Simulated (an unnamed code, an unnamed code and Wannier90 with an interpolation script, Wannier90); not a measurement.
# From a coarse GW mesh to bands everywhere: BaTiO3 (P4mm)

Wanted: quasiparticle gap and band widths of BaTiO3 (P4mm) over the whole zone.

Method: LDA, Wannier functions and G0W0, plane waves, PAW, in the unnamed code.

The database entry behind the starting cell differs from later determinations by our own check (c/a about 0.6 % short), so it need not match the best structure at ambient conditions.

## 1. The starting structure

The structure is tetragonal, space group P4mm (No. 99). The conventional cell has a = 4.000 Å, b = 4.000 Å, c = 4.018 Å, α = 90.00°, β = 90.00°, γ = 90.00°. Nearest to Ba lie 12 O at 2.79 to 2.88 Å. Nearest to Ti lie 6 O at 1.89 to 2.13 Å. Nearest to O lie 2 Ti at 1.89 to 2.13 Å and 4 Ba at 2.83 Å. Nearest to O lie 2 Ti at 2.00 Å and 4 Ba at 2.79 to 2.88 Å. Farther neighbours and most contacts between anions are not listed.

The cell and positions come from the Crystallography Open Database and are kept as given unless a step says otherwise. Spin-orbit coupling is left out unless a step names it. The default PAW set here is soft_2. Its files were made with PBE.

## 2. LDA bands

The cheap functional maps the bands first; the places of the edges decide which points the dearer methods must see.

This step: DFT, LDA, plane waves, PAW.

input.yaml reads:

```yaml
crystal:
  lattice:
    - [3.9998, 0.0, 0.0]
    - [0.0, 3.9998, 0.0]
    - [0.0, 0.0, 4.018]
  atoms:
    - { symbol: Ba, position: [0.0, 0.0, 0.0] }
    - { symbol: Ti, position: [0.5, 0.5, 0.49] }
    - { symbol: O, position: [0.5, 0.5, 0.019] }
    - { symbol: O, position: [0.5, 0.0, 0.517] }
    - { symbol: O, position: [0.0, 0.5, 0.517] }
kpoints:
  mp_grid: { grid: [4, 4, 4] }
  band_path:
    path:
      - [[0.0, 0.0, 0.0], [0.0, 0.5, 0.0], [0.5, 0.5, 0.0], [0.0, 0.0, 0.0], [0.0, 0.0, 0.5], [0.0, 0.5, 0.5], [0.5, 0.5, 0.5], [0.0, 0.0, 0.5]]
      - [[0.0, 0.5, 0.0], [0.0, 0.5, 0.5]]
      - [[0.5, 0.5, 0.0], [0.5, 0.5, 0.5]]
    npoints: 10
hamiltonian:
  xc: lda
scf:
  occupations: { method: fermi_dirac, width: 0.02 }
  n_extra_bands: 34
output:
  eigenvalues: true
  fatbands: true
  write_density: true
  write_potential: true
  elf: true
  volumetric_format: npy
```

Started as:

```
> dft run input.yaml --threads 8 --pin off --max-ram 18432MiB --backend cpu --events-out ev --progress --plain --runs-dir out
```

Numbers of over 12 decimals in the logs are rounded to 6 here.

Log:

```text
scf.n_extra_bands = 34 over 20 filled bands (N_el = 40.0): the run solves 54 bands
Engine: dft, aarch64-unknown-linux-gnu
Pseudopotentials: kind: paw
Pseudopotential: Ba, paw, valence charge 10, recommended cutoff 420 eV (normal), Ba.paw
Pseudopotential: Ti, paw, valence charge 12, recommended cutoff 420 eV (normal), Ti.paw
Pseudopotential: O, paw, valence charge 6, recommended cutoff 420 eV (normal), O.paw
Functional definition: SPW92
  exchange = slater_x
  correlation = pw_c
Crystal: 5 atoms, lattice volume = 64.282 Å³
Basis set: ecut = 420 eV, 1237 PW (Γ)
Bands: 54, of which v1, the nominal top of the filled ones, is band 20 counted from 1 (19 counted from 0)
Symmetry: 8 space group operations
Space group: P4mm (ITA 99), of the structure as read, at distance tolerance 4.0e-5 Å
k-points: 18 of 64 (time reversal used)
Non-local potential: Ba, projectors of the file, l = 0: 3, l = 1: 2, l = 2: 2, l = 3: 2
Non-local potential: Ti, projectors of the file, l = 0: 3, l = 1: 2, l = 2: 3, l = 3: 1
Non-local potential: O, projectors of the file, l = 0: 2, l = 1: 2, l = 2: 1
PAW form: soft (Blöchl's): semilocal exchange-correlation on the pseudo side does not see the compensation charge
PAW frozen core: Ba, regenerated for the run's functional, and the local potential with it (the file was generated under x = pbe(κ = 0.804, μ = 0.219515), c = pbe(β = 0.066725))
PAW frozen core: Ti, regenerated for the run's functional, and the local potential with it (the file was generated under x = pbe(κ = 0.804, μ = 0.219515), c = pbe(β = 0.066725))
PAW frozen core: O, regenerated for the run's functional, and the local potential with it (the file was generated under x = pbe(κ = 0.804, μ = 0.219515), c = pbe(β = 0.066725))
PAW one-centre angular grid: Ba, 194 points (default); XC on 64 Gauss nodes
PAW one-centre angular grid: Ti, 590 points (default); XC on 64 Gauss nodes
PAW one-centre angular grid: O, 110 points (default); XC on 64 Gauss nodes
Initial density: superposition of atomic densities (neutral atoms: chi_scale 0, normalization atom), corrected by the library's trained network
Initial wavefunctions: pseudopotential atomic-orbital guess
Functional: x = slater, c = lda
SCF iter   1: F=—  HF=-9904.447822 eV  |F-HF|=—  |Δ(HF+E_count)|=         —  Δρ=1.87e-2  dr2=2.20e-1  ethr=1.77e-3  ⟨swp⟩=6.3  Hψ=5159  notcnv=0  defer=305
preconditioner: auto → Resta (q_TF=auto, 2.521 Å⁻¹)  ε∞=2.5  [insulator: Δε(μ)=1.489 eV  Ē_g=21.742 eV  σ=0.020 eV  W_gap=1.00  n_scr=18 (ndim 8)  ℏωp=26.2 eV  f_vac=0.000  D(μ)=0.00/eV (n_scr^D=0)  ε∞_Penn≈2.5]
SCF iter   2: F=—  HF=-9904.412878 eV  |F-HF|=—  |Δ(HF+E_count)|=   3.49e-2  Δρ=8.80e-3  dr2=5.54e-2  ethr=5.49e-4  ⟨swp⟩=2.0  Hψ=1226  notcnv=0  defer=462
SCF iter   3: F=—  HF=-9904.402720 eV  |F-HF|=—  |Δ(HF+E_count)|=   1.02e-2  Δρ=1.12e-3  dr2=8.97e-4  ethr=1.38e-4  ⟨swp⟩=2.0  Hψ=738  notcnv=0  defer=495
SCF iter   4: F=—  HF=-9904.402552 eV  |F-HF|=—  |Δ(HF+E_count)|=   1.69e-4  Δρ=1.28e-4  dr2=5.31e-6  ethr=2.24e-6  ⟨swp⟩=2.1  Hψ=744  notcnv=0  defer=498
SCF iter   5: F=—  HF=-9904.402547 eV  |F-HF|=—  |Δ(HF+E_count)|=   4.26e-6  Δρ=2.49e-5  dr2=2.68e-7  ethr=1.33e-8  ⟨swp⟩=2.1  Hψ=788  notcnv=0  defer=498
SCF iter   6: F=-9904.402547 eV  HF=-9904.402547 eV  |F-HF|=7.00e-9  |Δ(HF+E_count)|=   4.38e-8  Δρ=4.84e-6  dr2=1.04e-8  ethr=2.50e-10  ⟨swp⟩=12.2  Hψ=5933  notcnv=0
SCF 1 converged in 6 iterations: F = -9904.402547 eV  dr2 = 1.04e-8
[...]
NSCF: frozen V_eff on 93 k-points
SCF converged after 6 iterations
Free energy (F): -9904.402547 eV
Harris-Foulkes:  -9904.402547 eV  (|F-HF|=7.00e-9)
Internal energy: -9904.402547 eV  (E = F + TS)
E sigma→0 (E₀):  -9904.402547 eV
Fermi energy:    10.795735 eV
--- Per-component energies (eV) ---
  E_band       = -151.414131
  E_kinetic    = 964.571087
  E_local      = -2105.724001  (includes V_loc(G=0)·N_el)
  E_nonlocal   = 215.985722
  E_hartree    = 815.573211
  E_xc         = -484.748027
  E_vxc        = -541.977310  (∫ρ·V_xc dr)
  E_paw        = -6494.589352  (= ΣΔE_a)
  E_vpaw       = -315.423720  (= ΣTr[D̂ρ^β])
  E_aug_tail   = 0.007520  (compensation charges beyond the density's cutoff)
  E_ewald      = -2816.377938
  E_core_change = 0.899230  (= ΣΔE_core)
  E_smearing   = -0.000000  (= −TS)
  E_closure    = 0.000000  (closes the sum)
  Σ components = -9904.402547   (vs F -9904.402547, Δ=0.00e0)
--- Band table (eV; the first three rows and the last of 18) ---
  k-point 0: bands = [... 16 lower, 8.7491, 9.6623, 9.6681, 9.6681, 11.6612, 11.8810, 11.8810, 13.9761, ... 30 higher]
  k-point 1: bands = [... 16 lower, 8.3297, 8.6651, 9.4408, 9.4408, 11.7254, 12.7361, 12.7361, 13.9751, ... 30 higher]
  k-point 2: bands = [... 16 lower, 7.9783, 7.9837, 9.2491, 9.2491, 11.7923, 13.4749, 13.4749, 13.9762, ... 30 higher]
  k-point 17: bands = [... 16 lower, 7.5547, 9.8388, 9.8388, 9.9208, 14.0993, 14.1000, 14.1000, 16.5059, ... 30 higher]
```

Run time: 5 s. Hardware: 8 threads of Arm Neoverse V2, shared host; peak memory 0.56 GiB.

Reading the cycles: dr2 is the Hartree energy of the density residual (eV), the measure of convergence; HF is the Harris–Foulkes estimate of the energy, which meets the free energy F at convergence.

This step gave:

- filled bands: 20
- gap: 1.740 eV
- valence top at: A
- conduction bottom at: Γ
- least direct gap: 1.993 eV

The gap is indirect, with the least direct gap 0.25 eV higher.

The electronic bands at the labelled points (eV, zero at the top of the highest nominally filled band):

| point | band 17 | band 18 | band 19 | band 20 | band 21 | band 22 | band 23 | band 24 |
| --- | --- | --- | --- | --- | --- | --- | --- | --- |
| Γ | -1.17 | -0.26 | -0.25 | -0.25 | 1.74 | 1.96 | 1.96 | 4.06 |
| halfway | -1.55 | -1.22 | -0.64 | -0.54 | 2.01 | 2.71 | 2.73 | 4.12 |
| X | -1.84 | -1.74 | -0.91 | -0.80 | 2.07 | 3.49 | 3.53 | 4.11 |
| halfway | -1.48 | -1.44 | -1.05 | -0.48 | 2.77 | 3.54 | 3.63 | 4.69 |
| M | -1.74 | -0.93 | -0.93 | -0.05 | 3.55 | 3.55 | 3.94 | 4.76 |
| halfway | -1.71 | -1.10 | -0.89 | -0.47 | 2.65 | 2.84 | 3.07 | 4.64 |
| Γ | -1.17 | -0.26 | -0.25 | -0.25 | 1.74 | 1.96 | 1.96 | 4.06 |
| halfway | -1.59 | -1.26 | -0.48 | -0.48 | 1.80 | 2.82 | 2.82 | 4.05 |
| Z | -1.94 | -1.94 | -0.67 | -0.67 | 1.87 | 3.55 | 3.55 | 4.06 |
| halfway | -1.40 | -1.27 | -1.08 | -0.56 | 2.77 | 3.56 | 3.63 | 4.71 |
| R | -1.71 | -0.87 | -0.85 | -0.13 | 3.52 | 3.58 | 3.93 | 4.89 |
| halfway | -2.46 | -0.56 | -0.51 | -0.10 | 3.82 | 3.83 | 4.05 | 6.23 |
| A | -2.37 | -0.08 | -0.08 | 0.00 | 4.18 | 4.18 | 4.18 | 6.59 |
| halfway | -2.15 | -0.88 | -0.64 | -0.57 | 3.27 | 3.71 | 3.75 | 5.94 |
| Z | -1.94 | -1.94 | -0.67 | -0.67 | 1.87 | 3.55 | 3.55 | 4.06 |
| jump to X | -1.84 | -1.74 | -0.91 | -0.80 | 2.07 | 3.49 | 3.53 | 4.11 |
| halfway | -1.38 | -1.38 | -1.14 | -0.55 | 2.87 | 3.51 | 3.64 | 4.73 |
| R | -1.71 | -0.87 | -0.85 | -0.13 | 3.52 | 3.58 | 3.93 | 4.89 |
| jump to M | -1.74 | -0.93 | -0.93 | -0.05 | 3.55 | 3.55 | 3.94 | 4.76 |
| halfway | -2.49 | -0.60 | -0.60 | -0.02 | 3.84 | 3.84 | 4.06 | 6.10 |
| A | -2.37 | -0.08 | -0.08 | 0.00 | 4.18 | 4.18 | 4.18 | 6.59 |

Valence density in the ac plane at fractional y = 0.500, with atoms of Ti and O within 0.2 Å of it. It is the smooth field of the valence electrons, not physical close to the nuclei.

Ten even steps from '0' (0.0 e/Å³) to '9' (9.7 e/Å³), each cell a mean:
```
00000145310000
00000012100000
00000000000000
00000000000000
21000022100012
54100257510024
75201489830026
53101489720024
11000145310001
00000011100000
00000001000000
00000122100000
00000246410000
00000267510000
```
Columns run along a (4.0 Å), rows up along c (4.0 Å). Atoms in or near the plane, at fractional coordinates: Ti at (0.50, 0.49), O at (0.50, 0.02), O at (0.00, 0.52).

ELF in the ac plane at fractional y = 0.500, with atoms of Ti and O within 0.2 Å of it. It is the smooth field of the valence electrons, not physical close to the nuclei.

Ten even steps from '_' (0.01) to '@' (0.82), each cell a mean:
```
______--%%@@@@%%@@@@##::____
______::**@@@@@@@@%%==..____
==--....::==++++++--....::==
%%%%++::__....::..____::**%%
@@@@%%==..--**##**::..++@@@@
##%%@@==::**##**##++::**@@%%
--##@@==--##--__==**--**@@**
##@@@@==--##==..++**::**@@%%
@@@@##--..++##****==..==%%@@
%%##==..__::--==--..__::**%%
--::....::==++++++==::....--
______::**@@@@@@@@%%++..____
____..==%%@@%%**%%@@##--____
____..++%%@@**--##@@%%--____
```
Columns run along a (4.0 Å), rows up along c (4.0 Å). Atoms in or near the plane, at fractional coordinates: Ti at (0.50, 0.49), O at (0.50, 0.02), O at (0.00, 0.52).

## 3. Overlaps and projections on 8×8×8

This step: overlaps and projections of LDA states for Wannier90, plane waves, PAW.

input.yaml, the sections that differ from step 2:

```yaml
kpoints:
  mp_grid: { grid: [4, 4, 4] }
scf:
  occupations: { method: fixed }
  n_extra_bands: 34
output:
  wannier:
    kmesh: [8, 8, 8]
    projections: [{ species: O, l: p, shell: 2 }, { species: Ti, l: d, shell: 3 }]
    minimise: false
    seedname: w
    disentanglement: { window: [5.26, 18.61], frozen_window: [5.26, 14.06] }
# crystal, hamiltonian: as in step 2
```

Log:

```text
[...]
Crystal: 5 atoms, lattice volume = 64.282 Å³
Basis set: ecut = 420 eV, 1237 PW (Γ)
Bands: 54, of which v1, the nominal top of the filled ones, is band 20 counted from 1 (19 counted from 0)
Symmetry: 8 space group operations
[...]
k-points: 18 of 64 (time reversal used)
[...]
--- Band table (eV; the first three rows and the last of 18) ---
  k-point 0: bands = [... 16 lower, 8.7491, 9.6623, 9.6682, 9.6682, 11.6612, 11.8810, 11.8810, 13.9760, ... 30 higher]
  k-point 1: bands = [... 16 lower, 8.3298, 8.6652, 9.4408, 9.4408, 11.7254, 12.7360, 12.7360, 13.9750, ... 30 higher]
  k-point 2: bands = [... 16 lower, 7.9783, 7.9837, 9.2492, 9.2492, 11.7922, 13.4748, 13.4748, 13.9761, ... 30 higher]
  k-point 17: bands = [... 16 lower, 7.5547, 9.8388, 9.8388, 9.9208, 14.0992, 14.1000, 14.1000, 16.5059, ... 30 higher]
[key lines of the parts left out:]
SCF converged after 8 iterations
Free energy (F): -9904.402547 eV
Fermi energy:    9.920806 eV
```

Elapsed: 6 s, on 8 threads; peak memory 0.95 GiB; 35 s of CPU time.

(Continued in part 2 of 3.)

[Paths, hosts, dates, memory and timing lines, banners, echoed tables and standing remarks are left out of the program output.]

[Logs are printed without paths, hosts, clocks, repeated set-up lines and the standing remarks that a program may print on its own settings, such as how far it seeks lower states.]

[Runs of the session that timed out or met a known fault of the program may be left out.]

[Hosts, paths, dates, database ids (printed as entryN), source tags and the programs' standing remarks are cut or masked in the printed files.]
